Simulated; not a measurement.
## I(V) of Rh(111) / 4.25 Å vacuum / Rh(111)

How far does the current of Rh(111) / 4.25 Å vacuum / Rh(111) stay linear?

Method: plane-wave DFT, PBE, PAW files; density and current solved under bias between two reservoirs (Landauer), atoms on ideal sites; PAW set soft_1.

### 1. Starting point

The cell holds 24 atoms: 24 Rh. Cell: a = 2.689 Å, b = 2.689 Å, c = 66.556 Å, α = 90.0°, β = 90.0°, γ = 120.0°. It derives from Rh. Regions: left lead, 12 atoms (12 Rh); right lead, 12 atoms (12 Rh). Vacuum lies along c.

### 2. Current against voltage

The density is solved on a 8×8 mesh with one point along the slab's normal, since vacuum closes the cell; the transmission takes a finer 18×18 mesh, because tunnelling weighs small parts of the zone. The current is taken at 300 K, and the energy step of 0.036 eV resolves that Fermi function; the density is filled with the wider smearing of 0.1 eV, which the coarser mesh needs. The outer part of each lead acts as a reservoir.

Input file input.yaml:

```yaml
crystal:
  lattice:
    - [2.6891977995, 0.0, 0.0]
    - [-1.3445988998, 2.3289136102, 0.0]
    - [0.0, 0.0, 66.5558577926]
  atoms:
    - { symbol: Rh, position: [0.0, 0.0, 0.1051748145] }
    - { symbol: Rh, position: [0.3333333333, 0.6666666667, 0.1381654615] }
    - { symbol: Rh, position: [0.6666666667, 0.3333333333, 0.1711561085] }
    - { symbol: Rh, position: [0.0, 0.0, 0.2041467555] }
    - { symbol: Rh, position: [0.3333333333, 0.6666666667, 0.2371374025] }
    - { symbol: Rh, position: [0.6666666667, 0.3333333333, 0.2701280494] }
    - { symbol: Rh, position: [0.0, 0.0, 0.3031186964] }
    - { symbol: Rh, position: [0.3333333333, 0.6666666667, 0.3361093434] }
    - { symbol: Rh, position: [0.6666666667, 0.3333333333, 0.3690999904] }
    - { symbol: Rh, position: [0.0, 0.0, 0.4020906373] }
    - { symbol: Rh, position: [0.3333333333, 0.6666666667, 0.4350812843] }
    - { symbol: Rh, position: [0.6666666667, 0.3333333333, 0.4680719313] }
    - { symbol: Rh, position: [0.3333333333, 0.6666666667, 0.5319280687] }
    - { symbol: Rh, position: [0.6666666667, 0.3333333333, 0.5649187157] }
    - { symbol: Rh, position: [0.0, 0.0, 0.5979093627] }
    - { symbol: Rh, position: [0.3333333333, 0.6666666667, 0.6309000096] }
    - { symbol: Rh, position: [0.6666666667, 0.3333333333, 0.6638906566] }
    - { symbol: Rh, position: [0.0, 0.0, 0.6968813036] }
    - { symbol: Rh, position: [0.3333333333, 0.6666666667, 0.7298719506] }
    - { symbol: Rh, position: [0.6666666667, 0.3333333333, 0.7628625975] }
    - { symbol: Rh, position: [0.0, 0.0, 0.7958532445] }
    - { symbol: Rh, position: [0.3333333333, 0.6666666667, 0.8288438915] }
    - { symbol: Rh, position: [0.6666666667, 0.3333333333, 0.8618345385] }
    - { symbol: Rh, position: [0.0, 0.0, 0.8948251855] }
kpoints:
  mp_grid: { grid: [8, 8, 1] }
hamiltonian:
  xc: pbe
  pseudopotentials: { kind: paw, paw: { folder: soft_1 } }
scf:
  occupations: { method: fermi_dirac, width: 0.1 }
  max_iter: 80
output:
  current_voltage:
    leads: [[5, 6], [17, 18]]
    bias: [0.3, 0.6, 1.0, 1.5, 2.0]
    kmesh: [18, 18]
    de: 0.036
    electrode_ends: [11, 12]
  write_potential: true
  write_density: true
  volumetric_format: npy
  elf: true
```

Command:

```console
> dft run input.yaml --threads 4 --pin off --max-ram 15360MiB --backend cpu --events-out ev --progress --plain --runs-dir out
```

Numbers of over 12 decimals in the logs are rounded to 6 here.

Output:

```text
Engine: dft, aarch64-unknown-linux-gnu
Pseudopotentials: kind: paw
Pseudopotential: Rh, paw, valence charge 17, recommended cutoff 420 eV (normal), soft_1/Rh.paw
Functional definition: PBE
  parameter kappa = 0.804
  parameter beta = 0.066725
  exchange = pbe_x(kappa = kappa, mu = beta*pi^2/3)
  correlation = pbe_c(beta = beta)
Crystal: 24 atoms, lattice volume = 416.833 Å³
Basis set: ecut = 420 eV, 8257 PW (Γ)
Bands: 245, of which v1, the nominal top of the filled ones, is band 204 counted from 1 (203 counted from 0)
Symmetry: 12 space group operations
Space group: P-3m1 (ITA 164), of the structure as read, at distance tolerance 7.5e-5 Å
k-points: 10 of 64
Non-local potential: Rh, projectors of the file, l = 0: 3, l = 1: 2, l = 2: 2, l = 3: 1
PAW form: soft (Blöchl's): semilocal exchange-correlation on the pseudo side does not see the compensation charge
PAW one-centre angular grid: Rh, 590 points (default); XC on 64 Gauss nodes
Initial density: superposition of atomic densities (neutral atoms: chi_scale 0, normalization atom)
Initial wavefunctions: pseudopotential atomic-orbital guess
Functional: x = pbe(κ = 0.804, μ = 0.219515), c = pbe(β = 0.066725)
SCF iter   1: F=—  HF=-153678.482072 eV  |F-HF|=—  |Δ(HF+E_count)|=         —  Δρ=9.57e-2  dr2=4.36e1  ethr=3.10e-3  ⟨swp⟩=6.0  Hψ=8337  notcnv=0  defer=40
preconditioner: auto → LDOS  [metal: Δε(μ)=0.020 eV  Ē_g=6.108 eV  σ=0.100 eV  W_gap=0.05  n_scr=98 (ndim 8)  ℏωp=26.7 eV  f_vac=0.185  D(μ)=36.42/eV (n_scr^D=450)  β→1.0]
SCF iter   2: F=—  HF=-153682.774538 eV  |F-HF|=—  |Δ(HF+E_count)|=    4.29e0  Δρ=1.13e-1  dr2=5.07e1  ethr=3.10e-3  ⟨swp⟩=3.0  Hψ=6262  notcnv=0  defer=90
SCF iter   3: F=—  HF=-153667.795548 eV  |F-HF|=—  |Δ(HF+E_count)|=    1.50e1  Δρ=1.40e-2  dr2=6.24e-1  ethr=3.10e-3  ⟨swp⟩=2.1  Hψ=5015  notcnv=0  defer=117
SCF iter   4: F=—  HF=-153667.634295 eV  |F-HF|=—  |Δ(HF+E_count)|=   1.61e-1  Δρ=2.44e-3  dr2=1.03e-1  ethr=1.53e-4  ⟨swp⟩=3.3  Hψ=5653  notcnv=0  defer=110
SCF iter   5: F=—  HF=-153667.623255 eV  |F-HF|=—  |Δ(HF+E_count)|=   1.10e-2  Δρ=9.46e-4  dr2=5.22e-3  ethr=2.53e-5  ⟨swp⟩=2.3  Hψ=3526  notcnv=0  defer=110
SCF iter   6: F=—  HF=-153667.622705 eV  |F-HF|=—  |Δ(HF+E_count)|=   5.50e-4  Δρ=3.18e-4  dr2=1.61e-3  ethr=1.28e-6  ⟨swp⟩=3.1  Hψ=4608  notcnv=0  defer=110
SCF iter   7: F=—  HF=-153667.622853 eV  |F-HF|=—  |Δ(HF+E_count)|=   1.48e-4  Δρ=1.59e-4  dr2=2.96e-4  ethr=3.95e-7  ⟨swp⟩=2.0  Hψ=3341  notcnv=0  defer=110
SCF iter   8: F=—  HF=-153667.622850 eV  |F-HF|=—  |Δ(HF+E_count)|=   2.73e-6  Δρ=4.84e-5  dr2=2.37e-5  ethr=7.26e-8  ⟨swp⟩=2.0  Hψ=3367  notcnv=0  defer=110
SCF iter   9: F=—  HF=-153667.623294 eV  |F-HF|=—  |Δ(HF+E_count)|=   4.44e-4  Δρ=1.92e-5  dr2=3.36e-6  ethr=5.81e-9  ⟨swp⟩=2.0  Hψ=3606  notcnv=0  defer=110
SCF iter  10: F=—  HF=-153667.623295 eV  |F-HF|=—  |Δ(HF+E_count)|=   8.02e-7  Δρ=6.50e-6  dr2=2.91e-7  ethr=8.22e-10  ⟨swp⟩=2.0  Hψ=3531  notcnv=0  defer=110
SCF iter  11: F=-153667.623295 eV  HF=-153667.623295 eV  |F-HF|=4.25e-8  |Δ(HF+E_count)|=   3.56e-8  Δρ=2.96e-6  dr2=7.32e-8  ethr=2.45e-11  ⟨swp⟩=11.2  Hψ=7557  notcnv=0
SCF 1 converged in 11 iterations: F = -153667.623295 eV  dr2 = 7.32e-8
  greatest PAW one-centre occupation: 1.000 electrons in one spin orbital (limit 2), on the Rh atom at site 21 (counted from 0), in its partial waves of l = 0
bias +0 V, iteration  1: dr2 4.45e-2 eV, mean Fermi level 16.6865 eV
bias +0 V, iteration  2: dr2 2.98e-3 eV, mean Fermi level 16.6866 eV
bias +0 V, iteration  3: dr2 5.70e-4 eV, mean Fermi level 16.6853 eV
bias +0 V, iteration  4: dr2 2.27e-5 eV, mean Fermi level 16.6874 eV
bias +0 V, iteration  5: dr2 5.59e-6 eV, mean Fermi level 16.6884 eV
bias +0 V, iteration  6: dr2 6.44e-7 eV, mean Fermi level 16.6886 eV
bias +0 V, iteration  7: dr2 6.32e-8 eV, mean Fermi level 16.6887 eV
bias +0.3 V, iteration  1: dr2 8.16e2 eV, mean Fermi level 16.6868 eV
bias +0.3 V, iteration  2: dr2 1.52e2 eV, mean Fermi level 16.6912 eV
bias +0.3 V, iteration  3: dr2 1.45e0 eV, mean Fermi level 16.6876 eV
bias +0.3 V, iteration  4: dr2 3.01e-4 eV, mean Fermi level 16.6890 eV
bias +0.3 V, iteration  5: dr2 8.35e-5 eV, mean Fermi level 16.6893 eV
bias +0.3 V, iteration  6: dr2 6.21e-5 eV, mean Fermi level 16.6890 eV
bias +0.3 V, iteration  7: dr2 7.24e-6 eV, mean Fermi level 16.6891 eV
bias +0.3 V, iteration  8: dr2 8.68e-7 eV, mean Fermi level 16.6891 eV
bias +0.3 V, iteration  9: dr2 1.77e-7 eV, mean Fermi level 16.6891 eV
bias +0.3 V, iteration 10: dr2 1.52e-7 eV, mean Fermi level 16.6891 eV
bias +0.3 V, iteration 11: dr2 3.43e-8 eV, mean Fermi level 16.6891 eV
bias +0.6 V, iteration  1: dr2 4.56e-2 eV, mean Fermi level 16.6898 eV
bias +0.6 V, iteration  2: dr2 2.70e-3 eV, mean Fermi level 16.6896 eV
bias +0.6 V, iteration  3: dr2 9.58e-5 eV, mean Fermi level 16.6894 eV
bias +0.6 V, iteration  4: dr2 4.79e-6 eV, mean Fermi level 16.6893 eV
bias +0.6 V, iteration  5: dr2 7.06e-6 eV, mean Fermi level 16.6894 eV
bias +0.6 V, iteration  6: dr2 1.47e-7 eV, mean Fermi level 16.6894 eV
bias +0.6 V, iteration  7: dr2 1.75e-8 eV, mean Fermi level 16.6894 eV
bias +1 V, iteration  1: dr2 2.42e-1 eV, mean Fermi level 16.6924 eV
bias +1 V, iteration  2: dr2 4.58e-3 eV, mean Fermi level 16.6915 eV
bias +1 V, iteration  3: dr2 1.45e-3 eV, mean Fermi level 16.6918 eV
bias +1 V, iteration  4: dr2 9.81e-5 eV, mean Fermi level 16.6913 eV
bias +1 V, iteration  5: dr2 8.80e-6 eV, mean Fermi level 16.6914 eV
bias +1 V, iteration  6: dr2 9.26e-7 eV, mean Fermi level 16.6914 eV
bias +1 V, iteration  7: dr2 6.16e-8 eV, mean Fermi level 16.6914 eV
bias +1.5 V, iteration  1: dr2 7.07e-1 eV, mean Fermi level 16.6980 eV
bias +1.5 V, iteration  2: dr2 2.49e-2 eV, mean Fermi level 16.6972 eV
bias +1.5 V, iteration  3: dr2 1.96e-2 eV, mean Fermi level 16.6982 eV
bias +1.5 V, iteration  4: dr2 1.28e-4 eV, mean Fermi level 16.6976 eV
bias +1.5 V, iteration  5: dr2 4.25e-5 eV, mean Fermi level 16.6974 eV
bias +1.5 V, iteration  6: dr2 4.46e-6 eV, mean Fermi level 16.6975 eV
bias +1.5 V, iteration  7: dr2 2.43e-6 eV, mean Fermi level 16.6975 eV
bias +1.5 V, iteration  8: dr2 8.91e-7 eV, mean Fermi level 16.6975 eV
bias +1.5 V, iteration  9: dr2 8.52e-8 eV, mean Fermi level 16.6975 eV
bias +2 V, iteration  1: dr2 5.44e-1 eV, mean Fermi level 16.7039 eV
bias +2 V, iteration  2: dr2 2.48e-2 eV, mean Fermi level 16.7035 eV
bias +2 V, iteration  3: dr2 1.21e-2 eV, mean Fermi level 16.7039 eV
bias +2 V, iteration  4: dr2 1.17e-3 eV, mean Fermi level 16.7035 eV
bias +2 V, iteration  5: dr2 3.59e-4 eV, mean Fermi level 16.7032 eV
bias +2 V, iteration  6: dr2 1.64e-5 eV, mean Fermi level 16.7033 eV
bias +2 V, iteration  7: dr2 4.93e-5 eV, mean Fermi level 16.7035 eV
bias +2 V, iteration  8: dr2 4.46e-6 eV, mean Fermi level 16.7035 eV
bias +2 V, iteration  9: dr2 1.58e-6 eV, mean Fermi level 16.7034 eV
bias +2 V, iteration 10: dr2 6.07e-8 eV, mean Fermi level 16.7034 eV
transmission: 152 of 1517 steps passed
transmission: 304 of 1517 steps passed
[...]
transmission: 1517 of 1517 steps passed
WARN: The output density's exchange-correlation potential varies sharply where the density is thin. Do not read a vacuum level from v_tot or v_xc, or from such a field of the output density. On a cell that repeats whose density bears no net charge and no dipole along the vacuum's axis use v_es (v_loc + v_h of the components); under efield.dipole_correction with no amplitude use v_es + v_field, which holds any externa [...]
SCF converged after 11 iterations
Free energy (F): -153667.623295 eV
Harris-Foulkes:  -153667.623295 eV  (|F-HF|=4.25e-8)
Internal energy: -153666.341877 eV  (E = F + TS)
E sigma→0 (E₀):  -153666.982586 eV
Entropy (-TS):   -1.281418 eV (-53.392 meV/atom)
Fermi energy:    16.685460 eV
--- Per-component energies (eV) ---
  E_band       = -4340.302296
  E_kinetic    = 12893.448301
  E_local      = -759184.667564  (includes V_loc(G=0)·N_el)
  E_nonlocal   = 7161.905328
  E_hartree    = 373900.029160
  E_xc         = -4840.269719
  E_vxc        = -6073.600031  (∫ρ·V_xc dr)
  E_paw        = -86481.590521  (= ΣΔE_a)
  E_vpaw       = -6937.425513  (= ΣTr[D̂ρ^β])
  E_aug_tail   = 0.001840  (compensation charges beyond the density's cutoff)
  E_ewald      = 302884.801299
  E_smearing   = -1.281418  (= −TS)
  E_closure    = -0.000000  (closes the sum)
  Σ components = -153667.623295   (vs F -153667.623295, Δ=0.00e0)
--- Band table (eV; the first three rows and the last of 10) ---
  k-point 0: bands = [... 200 lower, 15.6661, 15.6661, 15.7382, 15.7382, 15.7386, 15.7386, 15.8595, 15.9095, ... 37 higher]
  k-point 1: bands = [... 200 lower, 15.4927, 15.5231, 15.5236, 15.6113, 15.6365, 15.7196, 15.7201, 15.7533, ... 37 higher]
  k-point 2: bands = [... 200 lower, 15.7135, 15.7139, 15.7217, 15.8070, 15.8484, 15.8493, 15.9752, 15.9766, ... 37 higher]
  k-point 9: bands = [... 200 lower, 16.8367, 16.8379, 16.8847, 16.8909, 17.0104, 17.0120, 17.0229, 17.0267, ... 37 higher]
--- Current–voltage curve ---
  leads      : [5, 6] from 7.00 to 31.15 and [17, 18] from 35.40 to 59.56 Å, reservoirs outside 22.37 and 44.19
  electrodes : end at 31.15 and 35.40 Å
  density    : 262 bands, filled at a thermal energy of 1.000e-1 eV; current at 300 K
  bias (V)   current (A)   every other point   every other energy   edges, levels   drop (V)   electrons moved   misfit (meV)   iterations
        +0      0.0000e0            0.0000e0             0.0000e0        0.0000e0     +0.000            0.00e0           25.5   7
      +0.3     5.8277e-6           5.9322e-6            5.8197e-6       6.9247e-9     +0.276           4.69e-3           26.4   11
      +0.6     1.1071e-5           1.1610e-5            1.1060e-5       2.5493e-8     +0.555           9.45e-3           27.3   7
        +1     1.6739e-5           1.7599e-5            1.6764e-5       2.1356e-8     +0.925           1.49e-2           28.3   7
      +1.5     2.3879e-5           2.4053e-5            2.3861e-5       2.4739e-9     +1.389           2.10e-2           27.8   9
        +2     3.0686e-5           3.0513e-5            3.0685e-5       9.9166e-9     +1.854           2.78e-2           28.5   10
  At 0 V the conductance is 2.1271e-5 S, 3.3963e14 S/m².
```

It took 14 min on 4 threads of Arm Neoverse V1, shared host; peak memory 3.6 GiB.

Reading the cycles: dr2 is the Hartree energy of the density residual (eV), the measure of convergence; HF is the Harris–Foulkes estimate of the energy, which meets the free energy F at convergence.

This step gave:

```
free energy                 : -153667.6233 eV
energy at zero smearing     : -153666.9826 eV
Fermi energy                : 16.69 eV
conductance at 0 V          : 3.40e14 S/m²
conductance at 0 V per cell : 0.2745 G₀
current at 0.3 V            : 5.83e-6 A
voltage drop at 0.3 V       : 0.2755 V
current at 0.6 V            : 1.11e-5 A
voltage drop at 0.6 V       : 0.5547 V
current at 1 V              : 1.67e-5 A
voltage drop at 1 V         : 0.9250 V
current at 1.5 V            : 2.39e-5 A
voltage drop at 1.5 V       : 1.389 V
current at 2 V              : 3.07e-5 A
voltage drop at 2 V         : 1.854 V
cell area                   : 6.263 Å²
```

Cell area 6.263 Å². The current through one cell, I by bias:

```tsv
bias (V)	current through one cell, I (μA)
0.000	0
0.300	5.83
0.600	11.1
1.000	16.7
1.500	23.9
2.000	30.7
```

Curves for up to five of the biases; the window between the two Fermi levels is ±V/2. The transmission per spin, zone mean by energy, zero at the mean Fermi level; read off at these points:

```tsv
energy (eV)	0 V	0.3 V	0.6 V	1.5 V	2 V
-1.20	-	-	-	-	0.158
-1.10	-	-	-	-	0.138
-1.00	-	-	-	0.188	0.161
-0.90	-	-	-	0.186	0.191
-0.80	-	-	-	0.196	0.206
-0.70	-	-	-	0.214	0.201
-0.60	-	-	-	0.235	0.202
-0.54	-	-	0.205	0.250	0.197
-0.50	-	-	0.210	0.237	0.197
-0.47	-	-	0.246	0.246	0.202
-0.40	-	0.234	0.246	0.240	0.210
-0.30	-	0.245	0.235	0.224	0.199
-0.25	0.266	0.270	0.245	0.208	0.186
-0.20	0.258	0.258	0.256	0.200	0.188
-0.10	0.270	0.246	0.280	0.224	0.191
-0.07	0.256	0.245	0.266	0.234	0.189
0.00	0.267	0.246	0.238	0.195	0.187
0.04	0.296	0.275	0.237	0.187	0.180
0.10	0.280	0.248	0.233	0.180	0.198
0.18	0.291	0.269	0.230	0.177	0.204
0.20	0.271	0.262	0.219	0.179	0.199
0.30	-	0.227	0.216	0.194	0.194
0.40	-	0.206	0.189	0.178	0.198
0.50	-	-	0.180	0.185	0.227
0.60	-	-	-	0.192	0.202
0.70	-	-	-	0.202	0.203
0.80	-	-	-	0.205	0.205
0.90	-	-	-	0.208	0.196
1.00	-	-	-	0.206	0.212
1.10	-	-	-	-	0.213
1.20	-	-	-	-	0.216
```

The open channels of the leads at 0 V, zone mean by energy, zero at the Fermi level:

```tsv
energy (eV)	channels left	channels right
-0.288	1.74	1.74
-0.252	1.69	1.69
-0.216	1.69	1.69
-0.180	1.63	1.63
-0.144	1.63	1.63
-0.108	1.69	1.69
-0.072	1.65	1.65
-0.036	1.74	1.74
0.000	1.78	1.78
0.036	1.78	1.78
0.072	1.83	1.83
0.108	1.91	1.91
0.144	1.96	1.96
0.180	1.89	1.89
0.216	1.96	1.96
0.252	1.93	1.93
0.288	1.98	1.98
```

Hartree potential energy less that at 0 V, planar mean against z:

```tsv
z (Å)	0.3 V (eV)	0.6 V (eV)	1 V (eV)	1.5 V (eV)	2 V (eV)
2.5	0.0685	0.138	0.232	0.355	0.479
5.0	0.136	0.272	0.455	0.687	0.921
7.5	0.150	0.300	0.501	0.757	1.01
10.0	0.149	0.298	0.499	0.755	1.01
12.5	0.146	0.293	0.492	0.745	0.998
15.0	0.143	0.287	0.482	0.730	0.980
17.5	0.142	0.285	0.477	0.721	0.966
20.0	0.144	0.289	0.481	0.719	0.957
22.5	0.144	0.289	0.482	0.718	0.947
25.0	0.139	0.280	0.463	0.687	0.915
27.5	0.134	0.269	0.442	0.651	0.864
30.0	0.133	0.266	0.430	0.628	0.834
32.5	0.0922	0.187	0.295	0.399	0.524
35.0	-0.138	-0.276	-0.455	-0.681	-0.919
37.5	-0.146	-0.291	-0.481	-0.720	-0.963
40.0	-0.141	-0.282	-0.469	-0.706	-0.949
42.5	-0.137	-0.276	-0.462	-0.696	-0.932
45.0	-0.134	-0.270	-0.452	-0.682	-0.917
47.5	-0.135	-0.273	-0.457	-0.687	-0.920
50.0	-0.140	-0.282	-0.471	-0.704	-0.940
52.5	-0.146	-0.292	-0.486	-0.725	-0.965
55.0	-0.149	-0.298	-0.495	-0.737	-0.980
57.5	-0.150	-0.299	-0.497	-0.741	-0.985
60.0	-0.149	-0.299	-0.497	-0.740	-0.985
62.5	-0.114	-0.228	-0.374	-0.553	-0.734
65.0	-0.0454	-0.0897	-0.144	-0.209	-0.274
```

ELF in the ca plane at fractional y = 0.000, with atoms of Rh within 0.2 Å of it. It is the smooth field of the valence electrons, not physical close to the nuclei.

Ten even steps from '0' (0.00) to '9' (0.74), each cell a mean:
```
33222233334899733333222233334799842100000000
33222233333677533333222233233577632100000000
44333344333344333344333344323344322110000000
65333355423333332455333356423333332110000000
54333355323333332355333355323233332110000000
33222333333466433333323333233466532100000000
33222233333798633333222233334789742100000000
33222233334899743333222233334799842100000000
```
Columns run along c (16.0 Å, from fractional 0.73 to 0.97 of the cell), rows up along a (2.7 Å). Atoms in or near the plane, at fractional coordinates: Rh at (0.80, 0.00), Rh at (0.89, 0.00).

Electrostatic potential energy in the ca plane at fractional y = 0.000, with atoms of Rh within 0.2 Å of it. With pseudopotentials it is smooth inside the atoms' cores, unlike the true potential.

Values in eV, 5 rows by 16 columns, each cell a mean:
```
 16  18  15  11 -43 -10  16  17  17  16  -9 -43  12  21  22  22
  1  14   0  14  -1  11   5   9   9   5  11  -1  19  22  22  22
 -8  12 -10  14  14  16  -3   3   3  -3  16  14  20  22  22  22
  8  16   7  14 -17   5  10  13  13  10   5 -17  17  22  22  22
 17  19  17   9 -49 -15  17  18  18  17 -15 -48  10  21  22  22
```
Columns run along c (16.0 Å, from fractional 0.73 to 0.97 of the cell; values clipped at the 3rd and 97th percentile), rows up along a (2.7 Å). Atoms in or near the plane, at fractional coordinates: Rh at (0.80, 0.00), Rh at (0.89, 0.00).

Valence density in the ca plane at fractional y = 0.000, with atoms of Rh within 0.2 Å of it. It is the smooth field of the valence electrons, not physical close to the nuclei.

Ten steps, logarithmic in the rise over the least value, from '0' (0 e/Å³) to '9' (13 e/Å³), each cell a mean:
```
22211222224899742222211222224799841000000000
33222333223677632333222233323677631000000000
44322344322344322344322344322344321000000000
55433455422232222455433455422222210000000000
55323455422333322455433455422333211000000000
43322344323566432344322344323466521000000000
32222222224798742222222222224789741000000000
22211222225899842222211222224899852000000000
```
Columns run along c (16.0 Å, from fractional 0.73 to 0.97 of the cell), rows up along a (2.7 Å). Atoms in or near the plane, at fractional coordinates: Rh at (0.80, 0.00), Rh at (0.89, 0.00).

The biased cycles converged, and the potential of a lead differs from one period to the next by at most 28 meV, within some hundredths of an eV as wanted.

By hand: at 2 V the transmission averages 0.198 per spin between −V/2 and V/2, so I ≈ G0 T V = 7.748×10⁻⁵ S × 0.198 × 2 V = 3.1e-5 A, against 3.1e-5 A from the program's sum.

### 3. Slope of the curve

This step: plane-wave DFT, PBE, PAW files; density and current solved under bias between two reservoirs (Landauer), differences of the sweep; PAW set soft_1.

The dI/dV by differences by bias:

```tsv
bias (V)	dI/dV by differences (G0 a cell)
0.150	0.251
0.450	0.226
0.800	0.183
1.250	0.184
1.750	0.176
```

### 4. Outcome

| Quantity | Value |
| --- | --- |
| conductance at 0 V | 3.4e14 S/m² |
| current density at 0.3 V | 9.31e13 A/m² |
| current density at 0.6 V | 1.77e14 A/m² |
| current density at 1 V | 2.67e14 A/m² |
| current density at 1.5 V | 3.81e14 A/m² |
| current density at 2 V | 4.90e14 A/m² |
| voltage drop at 2 V | 1.85 V |

What this shows: The junction passes 4.9e14 A/m² at 2 V and has a conductance of 3.4e14 S/m² at 0 V. With 0.27 G0 per surface cell the junction lies between tunnelling and contact. 92.7 % of the bias falls between the cuts in the two leads at 2 V, the rest at the reservoirs. I/V changes by a factor of 0.79 from 0.3 to 2 V: the curve is sublinear. It stays within a tenth of its first value up to 0.6 V. At such a bias the atoms are still frozen at their places and the functional is that of the ground state; both are approximations. On every other k-point the current differs by up to 5.1 % (at 1 V), a sign, though no proof, that the mesh serves. 1 further run is left out: refused by the program, or repeats without effect or without named leads.

[Logs are printed without paths, hosts, clocks, repeated set-up lines and the standing remarks that a program may print on its own settings, such as how far it seeks lower states.]

[Hosts, paths, dates, database ids (printed as entryN), source tags and the programs' standing remarks are cut or masked in the printed files.]
